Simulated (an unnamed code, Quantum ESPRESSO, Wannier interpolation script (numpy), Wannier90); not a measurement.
# Berry curvature and Hall response of 1T CrSeTe monolayer, part 2 of 2

Wanted: a Wannier model of 1T CrSeTe monolayer with spin–orbit coupling, checked against the run, and its Hall response.

Quantum ESPRESSO and Wannier90; PBE with U = 1.75 eV on Cr, plane waves, spinors with spin–orbit coupling; Wannier interpolation.

So far. Step 4 (Self-consistent run): The run ends ferromagnetic, in the typed pattern.

**11. Interpolation on dense meshes**

The Berry curvature peaks sharply where spin–orbit coupling splits states near the Fermi energy, so the sum is repeated on finer meshes, and a temperature smooths the occupation step.

A script takes Wannier90's subspace and gauge as they are, with no iterations of its own, and reads the exact spin matrices. Pairs of states closer than 0.02 eV are damped in the spin and orbital sums (the key broadening serves the optics alone). Meshes are rounded to multiples of the Wannier mesh, and the results are averaged over the point group, which imposes its zeros and equalities. The cell holds 16.1 Å along the normal, vacuum included. Logs give S/cm of that cell; tables and results give the sheet's conductance, and components with a current or field along the normal have no meaning. The axis is that of the majority spin, which the programs print as a positive magnetization.

Contents of berry.in:

```
seed = w
model = wannier90
reduce_mesh = true
fermi_energy = 0.79396
temperature = 300
threads = 4
electrons = 18
moments = -0.000 -0.000 2.986  0.000 -0.000 -0.229  0.000 -0.000 -0.126
meshes = 55 55 1  115 115 1  170 170 1
outer_window = -12.51 20.81
frozen_window = -12.51 3.79
broadening = 0.1
plane = -0.5 -0.5 -0.0  1 0 0  0 1 0
plane_points = 61
node_window = 0.2
node_mesh = 14
```

Run with:

```
$ python berry.py berry.in
```

The job ended after 9.3 s (4 threads of Arm Neoverse V1, shared host; peak memory 0.19 GiB; 25 s of CPU time).

Counting electrons on the dense mesh moves the Fermi energy by +59 meV from the typed one; the mesh and smearing of the self-consistent run and the miss of the model all enter. All sums of the script use the moved value.

The model follows the run's bands within 1.5 eV of the Fermi energy to 10 meV r.m.s. and 44 meV at worst, inside the 50 and 400 meV that were set as limits.

On the meshes from coarse to fine the Hall conductance at 300 K reads 0.196, 0.193 and 0.193 e²/h. The last step changes it by under 1 %, so at the Fermi energy the sum has settled for this model.

On the meshes from coarse to fine the spin Hall component z:xy at 300 K reads 0.231, 0.234 and 0.233 (hbar/e) e²/h. The last step changes it by under 1 %, so at the Fermi energy the sum has settled for this model.

T = 300 K, mesh [170, 170, 1]. The anomalous Hall conductivity, xy by shift of the Fermi energy, zero at the neutral filling:

```csv
shift of the Fermi energy (eV),"anomalous Hall conductivity, xy (e²/h)"
-1.50,1.68
-1.40,-0.998
-1.35,-1.72
-1.25,-1.45
-1.20,-1.31
-1.10,-1.29
-1.00,-0.494
-0.95,-0.319
-0.85,-0.079
-0.75,0.388
-0.70,0.441
-0.60,0.394
-0.55,0.335
-0.45,0.218
-0.35,0.235
-0.30,0.215
-0.20,0.326
-0.10,0.207
-0.05,0.194
0.00,0.193
0.05,0.193
0.10,0.194
0.20,0.197
0.30,0.204
0.35,0.209
0.45,0.22
0.55,0.239
0.60,0.252
0.70,0.283
0.75,0.301
0.85,0.335
0.95,0.347
1.00,0.323
1.10,0.248
1.20,0.202
1.25,0.141
1.35,-0.043
1.40,-0.157
1.50,-0.291
```

T = 300 K, mesh [170, 170, 1]. Table of anomalous Nernst conductivity, xy by shift of the Fermi energy, zero at the neutral filling:

shift of the Fermi energy (eV), anomalous Nernst conductivity, xy (nA/K) and a bar from the least value:
```
    -1.50       2.57 ##############################
    -1.35       1.29 ######################
    -1.20       0.70 ##################
    -1.05      -1.97 
    -0.95      -0.72 ########
    -0.80      -1.31 ####
    -0.65       0.13 ##############
    -0.50       0.33 ###############
    -0.35      -0.11 ############
    -0.20      -0.05 #############
    -0.05       0.04 #############
     0.00       0.01 #############
     0.05       0.00 #############
     0.20      -0.01 #############
     0.35      -0.03 #############
     0.50      -0.06 #############
     0.65      -0.09 ############
     0.80      -0.10 ############
     0.95       0.07 #############
     1.05       0.23 ###############
     1.20       0.29 ###############
     1.35       0.64 #################
     1.50       0.21 ##############
```

Bands and moments of 0 K. The anomalous Nernst conductivity, xy by T:

```csv
T (K),"anomalous Nernst conductivity, xy (nA/K)"
50,-0.003
100,-0.003
150,-0.003
200,-0.002
300,0.005
400,0.024
500,0.05
```

T = 300 K, mesh [170, 170, 1]. Table of spin Hall conductivity, z:xy by shift of the Fermi energy, zero at the neutral filling:

```
shift of the Fermi energy (eV)  spin Hall conductivity, z:xy ((hbar/e) e²/h)
                         -1.50                                        -0.532
                         -1.40                                        -0.428
                         -1.35                                        -0.206
                         -1.25                                        -0.112
                         -1.20                                         0.114
                         -1.10                                         0.594
                         -1.00                                         0.361
                         -0.95                                         0.389
                         -0.85                                         0.584
                         -0.75                                         0.664
                         -0.70                                         0.687
                         -0.60                                         0.627
                         -0.55                                         0.552
                         -0.45                                         0.406
                         -0.35                                         0.301
                         -0.30                                         0.254
                         -0.20                                         0.215
                         -0.10                                         0.227
                         -0.05                                          0.23
                          0.00                                         0.233
                          0.05                                         0.237
                          0.10                                         0.242
                          0.20                                         0.255
                          0.30                                         0.268
                          0.35                                         0.274
                          0.45                                         0.286
                          0.55                                         0.294
                          0.60                                         0.296
                          0.70                                         0.296
                          0.75                                         0.296
                          0.85                                         0.291
                          0.95                                         0.286
                          1.00                                         0.294
                          1.10                                         0.307
                          1.20                                         0.279
                          1.25                                         0.273
                          1.35                                         0.275
                          1.40                                         0.286
                          1.50                                         0.265
```

The orbital current is built from atom-centred L of all projected shells; its size, and at times its sign, hang on that choice and on the model.

T = 300 K, mesh [170, 170, 1]. Table of orbital Hall conductivity, z:xy by shift of the Fermi energy, zero at the neutral filling:

```
shift of the Fermi energy (eV)  orbital Hall conductivity, z:xy ((hbar/e) e²/h)
                         -1.50                                           -0.277
                         -1.40                                            0.283
                         -1.30                                             1.36
                         -1.20                                             2.62
                         -1.10                                             3.32
                         -1.00                                             1.73
                         -0.90                                             1.81
                         -0.80                                             1.82
                         -0.65                                             1.84
                         -0.55                                             1.97
                         -0.45                                             2.00
                         -0.35                                             1.85
                         -0.25                                             1.61
                         -0.15                                             1.61
                         -0.05                                             1.54
                          0.00                                             1.49
                          0.05                                             1.45
                          0.15                                             1.36
                          0.25                                             1.27
                          0.35                                             1.17
                          0.45                                             1.05
                          0.55                                            0.926
                          0.65                                            0.779
                          0.80                                            0.502
                          0.90                                            0.263
                          1.00                                           -0.012
                          1.10                                           -0.308
                          1.20                                           -0.613
                          1.30                                           -0.843
                          1.40                                           -0.762
                          1.50                                           -0.605
```

Sign(Ω) log10(1 + |Ω|/Å²), Ω along z of the filled states over k along [1.0, 0.0, 0.0] and k along [0.0, 1.0, 0.0].

Values, 12 rows by 16 columns, each cell a mean:
```
-0.09  0.13  0.27  0.32  0.27  0.30  0.22  0.09 -0.16 -0.30 -0.46 -0.54 -0.55 -0.51 -0.38 -0.23
-0.30 -0.14  0.05  0.07 -0.01  0.00  0.07  0.09 -0.11 -0.27 -0.46 -0.57 -0.60 -0.60 -0.56 -0.43
-0.40  0.01  0.05  0.08  0.30  0.55  0.41  0.17  0.00  0.08 -0.27 -0.51 -0.59 -0.61 -0.60 -0.53
-0.40  0.17  0.25 -0.21 -0.16 -0.24 -0.50 -0.22 -0.27 -0.06  0.28 -0.06 -0.46 -0.55 -0.56 -0.52
-0.34  0.03  0.24 -0.39 -0.77 -0.65 -0.36 -0.38 -0.51 -0.78 -0.34  0.25 -0.01 -0.33 -0.39 -0.39
-0.19 -0.06  0.03 -0.19 -0.47 -0.53 -0.05 -0.04 -0.03 -0.33 -0.64 -0.17  0.04 -0.06 -0.19 -0.20
 0.15  0.13  0.13  0.14  0.20 -0.34 -0.46 -0.11 -0.03 -0.15 -0.64 -0.04  0.25  0.16  0.07  0.15
 0.36  0.36  0.30  0.11  0.14  0.49 -0.28 -0.56 -0.27 -0.26 -0.71 -0.22  0.61  0.20  0.04  0.31
 0.49  0.53  0.52  0.43  0.06  0.05  0.33  0.14 -0.45 -0.80 -0.65  0.05  0.36  0.19 -0.13  0.36
 0.50  0.56  0.57  0.55  0.48  0.25  0.09  0.14 -0.08 -0.20 -0.22 -0.07  0.04  0.17  0.07  0.36
 0.40  0.53  0.56  0.56  0.54  0.43  0.24  0.09 -0.02  0.16  0.25  0.27  0.14  0.02  0.10  0.27
 0.19  0.35  0.48  0.52  0.51  0.43  0.27  0.10 -0.15 -0.25 -0.33 -0.32 -0.35 -0.30 -0.18  0.04
```
Columns: k along [1.0, 0.0, 0.0] from -0.5 to 0.5; rows upwards: k along [0.0, 1.0, 0.0] from -0.5 to 0.5.

**12. Spin Hall conductivity by postw90**

postw90 gives one component by its own formula, as a check of size and sign.

Contents of w.win:

```
(the same file with)
berry = true
berry_task = shc
shc_method = qiao
berry_kmesh = 50 50 1
shc_alpha = 1
shc_beta = 2
shc_gamma = 3
kubo_adpt_smr = false
kubo_smr_fixed_en_width = 0.1
fermi_energy_min = -0.2060
fermi_energy_max = 1.7940
fermi_energy_step = 0.1
```

Run with:

```
$ OMP_NUM_THREADS=1 mpirun -n 4 postw90.x w > shc.out
```

T = 0 K, mesh [50, 50, 1]. Spin Hall conductivity, z:xy against shift of the Fermi energy, zero at the Fermi energy typed for the model:

| shift of the Fermi energy (eV) | spin Hall conductivity, z:xy ((hbar/e) e²/h) |
| --- | --- |
| -1.000 | 0.31 |
| -0.900 | 0.339 |
| -0.800 | 0.462 |
| -0.700 | 0.601 |
| -0.600 | 0.636 |
| -0.500 | 0.537 |
| -0.400 | 0.39 |
| -0.300 | 0.298 |
| -0.200 | 0.246 |
| -0.100 | 0.228 |
| 0.000 | 0.217 |
| 0.100 | 0.23 |
| 0.200 | 0.247 |
| 0.300 | 0.244 |
| 0.400 | 0.266 |
| 0.500 | 0.278 |
| 0.600 | 0.279 |
| 0.700 | 0.276 |
| 0.800 | 0.276 |
| 0.900 | 0.282 |
| 1.000 | 0.291 |

The scan is centred on the Fermi energy typed for the model. At zero temperature and on this coarse mesh it is a rough check: at zero shift it gives 0.217 against 0.233 from the script's dense sum, whose Fermi energy is moved by +59 meV.

**13. By hand**

The log gives 46.4 S/cm for a cell 16.08 Å high. A sheet's conductance is that value times the height: 46.4 S/cm × 16.08×10⁻⁸ cm = 0.746×10⁻⁵ S. One quantum is e²/h = 3.874×10⁻⁵ S, so the sheet carries 0.193 e²/h, whatever the vacuum.

**14. Summary of results**

| Property | Result |
| --- | --- |
| state | ferromagnetic |
| anomalous Hall conductivity at 300 K, σ_xy | 0.193 e²/h |
| anomalous Nernst conductivity at 300 K, α_xy | 0.005 nA/K |
| spin Hall conductivity z:xy (spin:current,field) at 300 K | 0.233 (hbar/e) e²/h |
| Wannier functions | 28, miss along the path 10 meV r.m.s. near the Fermi energy |

At 300 K the intrinsic Hall conductivity of the sheet is 0.193 e²/h. The spin Hall conductivity z:xy is 0.233 (hbar/e) e²/h. Within ±1.0 eV this spin Hall component is largest in size, about 0.69, with the Fermi energy shifted by -0.70 eV; away from zero shift the mesh wasn't checked. A shift of the Fermi energy by ±0.1 eV moves the largest component between 0.193 and 0.207 e²/h. The curvature on the map reaches about 9.8 Å². In the results only the spin Hall component with the spin along the moments is given; where spin–orbit splittings are small, it also hangs on the damping of close pairs (0.02 eV here). Only the intrinsic part is computed; wherever there are carriers, scattering adds side-jump and skew parts of either sign. The typed magnetic state was kept; it was not shown to be the lowest, and a real sample may order otherwise.

[Logs and program files are shortened in this print: banners, set-up blocks, solver, clock and traceback lines can be left out without a mark of their own.]

[Logs are printed without paths, hosts, clocks, repeated set-up lines and the standing remarks that a program may print on its own settings, such as how far it seeks lower states.]

[Hosts, paths, dates, database ids (printed as entryN), source tags and the programs' standing remarks are cut or masked in the printed files.]

[Where a cell is said to come from a database of computed structures, the database is the Materials Project.]

[Lattice constants of own cells that a recipe calls measured were typed without a cited source.]

[This study's Quantum ESPRESSO runs used version 7.5.]
